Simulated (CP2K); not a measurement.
# Core excitations of nitrosonium

Wanted: line positions and strengths at the N K and O K edges of nitrosonium.

Main program and level: CP2K 2026.2; linear-response TDDFT with core-valence separation, all-electron GAPW.

Most raw output is cut from this account.

## 1. Set-up

Bond lengths: N1–O2 1.080 Å.

## 2. Relaxing the start structure

The start structure is a rough guess, built from the bonding pattern.

Input file run.inp:

```
&GLOBAL
  PROJECT mol
  RUN_TYPE GEO_OPT
  PRINT_LEVEL LOW
  PREFERRED_DIAG_LIBRARY SCALAPACK
&END GLOBAL
&MOTION
  &GEO_OPT
    OPTIMIZER BFGS
    MAX_ITER 60
    MAX_FORCE 6.0E-4
    MAX_DR 6.0E-3
    RMS_DR 3.0E-3
  &END GEO_OPT
&END MOTION
&FORCE_EVAL
  &DFT
    BASIS_SET_FILE_NAME BASIS_MOLOPT_UZH
    POTENTIAL_FILE_NAME POTENTIAL_UZH
    CHARGE 1
    &MGRID
      CUTOFF 320
      REL_CUTOFF 40
    &END MGRID
    &POISSON
      PERIODIC NONE
      PSOLVER WAVELET
    &END POISSON
    &SCF
      EPS_SCF 1.0E-6
      MAX_SCF 60
    &END SCF
    &XC
      &XC_FUNCTIONAL PBE
      &END XC_FUNCTIONAL
    &END XC
  &END DFT
  &SUBSYS
    &CELL
      ABC 9 9 9
      PERIODIC NONE
    &END CELL
    &TOPOLOGY
      &CENTER_COORDINATES
      &END CENTER_COORDINATES
    &END TOPOLOGY
    &COORD
      N     0.000000    0.000000    0.000000
      O     0.000000    0.000000    1.080000
    &END COORD
    &KIND N
      BASIS_SET TZV2P-MOLOPT-PBE-GTH-q5
      POTENTIAL GTH-PBE-q5
    &END KIND
    &KIND O
      BASIS_SET TZV2P-MOLOPT-PBE-GTH-q6
      POTENTIAL GTH-PBE-q6
    &END KIND
  &END SUBSYS
&END FORCE_EVAL
```

Launch:

```bash
$ OMP_NUM_THREADS=2 cp2k.psmp -i run.inp -o run.out
```

Run time: 16 s. Hardware: 2 threads of Arm Neoverse V2, shared host; peak memory 0.49 GiB; 26 s of CPU time.

The optimisation converged. Bond lengths (Å): N1–O2 1.077.

## 3. N K edge, PBEh(45%), aug-cc-pVTZ

One atom of each bonding pattern is excited: N1 (bonded to O).

Input file run.inp:

```
&GLOBAL
  PROJECT mol
  RUN_TYPE ENERGY
  PRINT_LEVEL LOW
  PREFERRED_DIAG_LIBRARY SCALAPACK
&END GLOBAL
&FORCE_EVAL
  &DFT
    BASIS_SET_FILE_NAME EMSL_BASIS_SETS
    POTENTIAL_FILE_NAME POTENTIAL
    AUTO_BASIS RI_XAS MEDIUM
    CHARGE 1
    &MGRID
      CUTOFF 300
      REL_CUTOFF 50
      NGRIDS 5
    &END MGRID
    &QS
      METHOD GAPW
    &END QS
    &POISSON
      PERIODIC NONE
      PSOLVER WAVELET
    &END POISSON
    &SCF
      SCF_GUESS ATOMIC
      EPS_SCF 1.0E-07
      MAX_SCF 60
    &END SCF
    &XC
      &XC_FUNCTIONAL
        &HYB_GGA_XC_PBEH
          _BETA 0.45
        &END HYB_GGA_XC_PBEH
      &END XC_FUNCTIONAL
      &HF
        FRACTION 0.45
        &MEMORY
          MAX_MEMORY 3600
        &END MEMORY
      &END HF
    &END XC
    &XAS_TDP
      &DONOR_STATES
        DEFINE_EXCITED BY_INDEX
        ATOM_LIST 1
        STATE_TYPES 1s
        N_SEARCH 2
        LOCALIZE
      &END DONOR_STATES
      TAMM_DANCOFF T
      N_EXCITED 30
      GRID N 150 200
      &KERNEL
        RI_REGION 3
        &XC_FUNCTIONAL
          &HYB_GGA_XC_PBEH
            _BETA 0.45
          &END HYB_GGA_XC_PBEH
        &END XC_FUNCTIONAL
        &EXACT_EXCHANGE
          FRACTION 0.45
        &END EXACT_EXCHANGE
      &END KERNEL
    &END XAS_TDP
    &LOCALIZE
    &END LOCALIZE
  &END DFT
  &SUBSYS
    &CELL
      ABC 10 10 10
      PERIODIC NONE
    &END CELL
    &TOPOLOGY
      &CENTER_COORDINATES
      &END CENTER_COORDINATES
    &END TOPOLOGY
    &COORD
      N     0.000000    0.000000   -0.538584
      O    -0.000000   -0.000000    0.538584
    &END COORD
    &KIND N
      BASIS_SET aug-cc-pVTZ
      POTENTIAL ALL
    &END KIND
    &KIND O
      BASIS_SET aug-cc-pVTZ
      POTENTIAL ALL
    &END KIND
  &END SUBSYS
&END FORCE_EVAL
```

Wall time 20 s (2 threads); peak memory 1.1 GiB; 34 s of CPU time.

92 basis functions. The leading line of an atom is its first one with 35 % of the strongest within 2.5 eV of its lowest line over the strength cut. The first lines with a strength over 0.0015, states within 0.01 eV together:

```tsv
atom	energy (eV)	states	strength, one atom
N1 (bonded to O)	396.68	2	0.1728
	410.06	1	0.0072
	411.84	3	0.0156
	414.96	2	0.0030
	414.99	1	0.0447
	417.62	1	0.0071
	420.42	2	0.0286
```

On this uncorrected scale the thresholds (GW2X ionisation energy less its shift, from the run below) lie at N1 417.9 eV; lines above them are discretised continuum.

Broadened with Gaussians of full width 0.5 eV, alike atoms added (oscillator strength per eV; rows of zeros left out):

```tsv
E (eV)	sum
396.00	0.002
396.25	0.042
396.50	0.225
396.75	0.306
397.00	0.106
397.25	0.009
409.75	0.005
410.00	0.013
410.25	0.009
410.50	0.002
```

## 4. GW2X correction, N K edge

Changed: GW2X switched on. The orbitals of the earlier run with this functional and basis are copied in, so most of the SCF is skipped.

Edit run.inp of step 3 so:

```diff
@@ -25,3 +25,3 @@
     &SCF
-      SCF_GUESS ATOMIC
+      SCF_GUESS RESTART
       EPS_SCF 1.0E-07
@@ -64,2 +64,4 @@
       &END KERNEL
+      &GW2X
+      &END GW2X
     &END XAS_TDP
```

Elapsed: 9.6 s, on 2 threads; peak memory 1 GiB; 16 s of CPU time.

The closing ENERGY line (-128.956 Ha) differs from the SCF total energy (-129.441 Ha); it is printed after the GW2X step and isn't used here.

Against PBEh(45%) in aug-cc-pVTZ, the leading line moves by +7.08 eV, to 403.76 eV.

```tsv
atom	GW2X shift (eV)	core ionisation energy (eV)	leading line (eV)	term value (eV)
N1	7.08	424.95	403.76	21.19
```

## 5. O K edge, PBEh(45%), aug-cc-pVTZ

One atom of each bonding pattern is excited: O2 (bonded to N).

Edit run.inp of step 4 so:

```diff
@@ -45,3 +45,3 @@
         DEFINE_EXCITED BY_INDEX
-        ATOM_LIST 1
+        ATOM_LIST 2
         STATE_TYPES 1s
@@ -52,3 +52,3 @@
       N_EXCITED 30
-      GRID N 150 200
+      GRID O 150 200
       &KERNEL
@@ -64,4 +64,2 @@
       &END KERNEL
-      &GW2X
-      &END GW2X
     &END XAS_TDP
```

It took 9.1 s on 2 threads; peak memory 1 GiB; 15 s of CPU time.

92 basis functions. The leading line of an atom is its first one with 35 % of the strongest within 2.5 eV of its lowest line over the strength cut. The first lines with a strength over 0.0015, states within 0.01 eV together:

```tsv
atom	energy (eV)	states	strength, one atom
O2 (bonded to N)	529.81	2	0.1145
	544.12	2	0.0087
	544.47	1	0.0037
	545.78	1	0.0161
	547.02	2	0.0079
	547.41	1	0.0318
	549.12	1	0.0067
```

On this uncorrected scale the thresholds (GW2X ionisation energy less its shift, from the run below) lie at O2 550.1 eV; lines above them are discretised continuum.

Broadened with Gaussians of full width 0.5 eV, alike atoms added (oscillator strength per eV; rows of zeros left out):

```tsv
E (eV)	sum
529.25	0.007
529.50	0.077
529.75	0.207
530.00	0.142
530.25	0.025
530.50	0.001
542.25	0.001
542.50	0.001
543.75	0.004
```

## 6. GW2X correction, O K edge

Changed: GW2X switched on. The orbitals of the earlier run with this functional and basis are copied in, so most of the SCF is skipped.

Edit run.inp of step 5 so:

```diff
@@ -64,2 +64,4 @@
       &END KERNEL
+      &GW2X
+      &END GW2X
     &END XAS_TDP
```

Elapsed: 9.7 s, on 2 threads; peak memory 1 GiB.

The closing ENERGY line (-128.956 Ha) differs from the SCF total energy (-129.441 Ha); it is printed after the GW2X step and isn't used here.

Against PBEh(45%) in aug-cc-pVTZ, the leading line moves by +4.73 eV, to 534.54 eV.

```tsv
atom	GW2X shift (eV)	core ionisation energy (eV)	leading line (eV)	term value (eV)
O2	4.74	554.81	534.54	20.27
```

## 7. Another functional, N K edge

Changed: functional from PBEh(45%) to PBE.

Edit run.inp of step 3 so:

```diff
@@ -31,12 +31,5 @@
       &XC_FUNCTIONAL
-        &HYB_GGA_XC_PBEH
-          _BETA 0.45
-        &END HYB_GGA_XC_PBEH
+        &PBE
+        &END PBE
       &END XC_FUNCTIONAL
-      &HF
-        FRACTION 0.45
-        &MEMORY
-          MAX_MEMORY 3600
-        &END MEMORY
-      &END HF
     &END XC
@@ -56,9 +49,5 @@
         &XC_FUNCTIONAL
-          &HYB_GGA_XC_PBEH
-            _BETA 0.45
-          &END HYB_GGA_XC_PBEH
+          &PBE
+          &END PBE
         &END XC_FUNCTIONAL
-        &EXACT_EXCHANGE
-          FRACTION 0.45
-        &END EXACT_EXCHANGE
       &END KERNEL
```

It took 20 s on 2 threads; peak memory 0.82 GiB.

Against PBEh(45%) in aug-cc-pVTZ, the leading line moves by -12.99 eV, to 383.69 eV; the strength of N1's goes from 0.1728 to 0.1259. The next line of N1 over the strength cut lies 8.73 eV higher, against 13.38.

## 8. Another functional, O K edge

Changed: functional from PBEh(45%) to PBEh(60%).

Edit run.inp of step 5 so:

```diff
@@ -25,3 +25,3 @@
     &SCF
-      SCF_GUESS RESTART
+      SCF_GUESS ATOMIC
       EPS_SCF 1.0E-07
@@ -32,3 +32,3 @@
         &HYB_GGA_XC_PBEH
-          _BETA 0.45
+          _BETA 0.60
         &END HYB_GGA_XC_PBEH
@@ -36,3 +36,3 @@
       &HF
-        FRACTION 0.45
+        FRACTION 0.6
         &MEMORY
@@ -57,3 +57,3 @@
           &HYB_GGA_XC_PBEH
-            _BETA 0.45
+            _BETA 0.60
           &END HYB_GGA_XC_PBEH
@@ -61,3 +61,3 @@
         &EXACT_EXCHANGE
-          FRACTION 0.45
+          FRACTION 0.6
         &END EXACT_EXCHANGE
```

Elapsed: 22 s, on 2 threads; peak memory 1.1 GiB.

Against PBEh(45%) in aug-cc-pVTZ, the leading line moves by +5.40 eV, to 535.21 eV; the strength of O2's goes from 0.1145 to 0.1252. The next line of O2 over the strength cut lies 15.68 eV higher, against 14.31.

## 9. Another functional, N K edge

Changed: functional from PBEh(45%) to PBE0.

Edit run.inp of step 3 so:

```diff
@@ -32,3 +32,2 @@
         &HYB_GGA_XC_PBEH
-          _BETA 0.45
         &END HYB_GGA_XC_PBEH
@@ -36,3 +35,3 @@
       &HF
-        FRACTION 0.45
+        FRACTION 0.25
         &MEMORY
@@ -57,3 +56,2 @@
           &HYB_GGA_XC_PBEH
-            _BETA 0.45
           &END HYB_GGA_XC_PBEH
@@ -61,3 +59,3 @@
         &EXACT_EXCHANGE
-          FRACTION 0.45
+          FRACTION 0.25
         &END EXACT_EXCHANGE
```

Run time: 46 s. Hardware: 2 threads; peak memory 0.89 GiB.

## 10. Another functional, O K edge

Changed: functional from PBEh(45%) to PBE. The orbitals of the earlier run with this functional and basis are copied in, so most of the SCF is skipped.

Edit run.inp of step 5 so:

```diff
@@ -31,12 +31,5 @@
       &XC_FUNCTIONAL
-        &HYB_GGA_XC_PBEH
-          _BETA 0.45
-        &END HYB_GGA_XC_PBEH
+        &PBE
+        &END PBE
       &END XC_FUNCTIONAL
-      &HF
-        FRACTION 0.45
-        &MEMORY
-          MAX_MEMORY 3600
-        &END MEMORY
-      &END HF
     &END XC
@@ -56,9 +49,5 @@
         &XC_FUNCTIONAL
-          &HYB_GGA_XC_PBEH
-            _BETA 0.45
-          &END HYB_GGA_XC_PBEH
+          &PBE
+          &END PBE
         &END XC_FUNCTIONAL
-        &EXACT_EXCHANGE
-          FRACTION 0.45
-        &END EXACT_EXCHANGE
       &END KERNEL
```

It took 6.2 s on 2 threads; peak memory 0.81 GiB.

Against PBEh(45%) in aug-cc-pVTZ, the leading line moves by -16.59 eV, to 513.22 eV; the strength of O2's goes from 0.1145 to 0.0847. The next line of O2 over the strength cut lies 10.43 eV higher, against 14.31.

## 11. GW2X on another functional, N K edge

Changed: functional from PBEh(45%) to PBE0 and GW2X switched on.

Edit run.inp of step 3 so:

```diff
@@ -32,3 +32,2 @@
         &HYB_GGA_XC_PBEH
-          _BETA 0.45
         &END HYB_GGA_XC_PBEH
@@ -36,3 +35,3 @@
       &HF
-        FRACTION 0.45
+        FRACTION 0.25
         &MEMORY
@@ -57,3 +56,2 @@
           &HYB_GGA_XC_PBEH
-            _BETA 0.45
           &END HYB_GGA_XC_PBEH
@@ -61,5 +59,7 @@
         &EXACT_EXCHANGE
-          FRACTION 0.45
+          FRACTION 0.25
         &END EXACT_EXCHANGE
       &END KERNEL
+      &GW2X
+      &END GW2X
     &END XAS_TDP
```

Wall time 46 s (2 threads); peak memory 0.89 GiB.

## 12. The N K edge level by level

```tsv
level	exact exchange (%)	N1 (eV)
PBE	0	383.69
PBEh(45%)	45	396.68
PBEh(45%) + GW2X	45	403.76
```

Leading lines.

## 13. The O K edge level by level

```tsv
level	exact exchange (%)	O2 (eV)
PBE	0	513.22
PBEh(45%)	45	529.81
PBEh(60%)	60	535.21
PBEh(45%) + GW2X	45	534.54
```

Leading lines.

## 14. Results

| Item | Value |
| --- | --- |
| N 1s ionisation energy, PBEh(45%) + GW2X | N1 424.95 eV |
| O 1s ionisation energy, PBEh(45%) + GW2X | O2 554.81 eV |
| N K edge, leading lines, PBEh(45%) + GW2X | N1 403.76 eV |
| O K edge, leading lines, PBEh(45%) + GW2X | O2 534.54 eV |

**Reading.** At the N K edge the leading line of N1 moves from 383.7 eV (PBE) to 396.7 eV (PBEh(45%)); with GW2X it lies at 403.8 eV (PBEh(45%)). At the O K edge the leading line of O2 moves from 513.2 eV (PBE) to 535.2 eV (PBEh(60%)); with GW2X it lies at 534.5 eV (PBEh(45%)). Lines are vertical, at one geometry, with no vibrational structure. GW2X ionisation energies and lines can be off by 1 to 2 eV either way, and a good line position may hide errors that cancel. These values hold no scalar relativity, about 0.2 eV for N 1s. Rydberg lines, and the discretised continuum above threshold, depend on the basis and the box. The ion (charge +1) is isolated, with no counter-ion or solvent.

[Logs are printed without paths, hosts, clocks, repeated set-up lines and the standing remarks that a program may print on its own settings, such as how far it seeks lower states.]

[Hosts, paths, dates, database ids (printed as entryN), source tags and the programs' standing remarks are cut or masked in the printed files.]
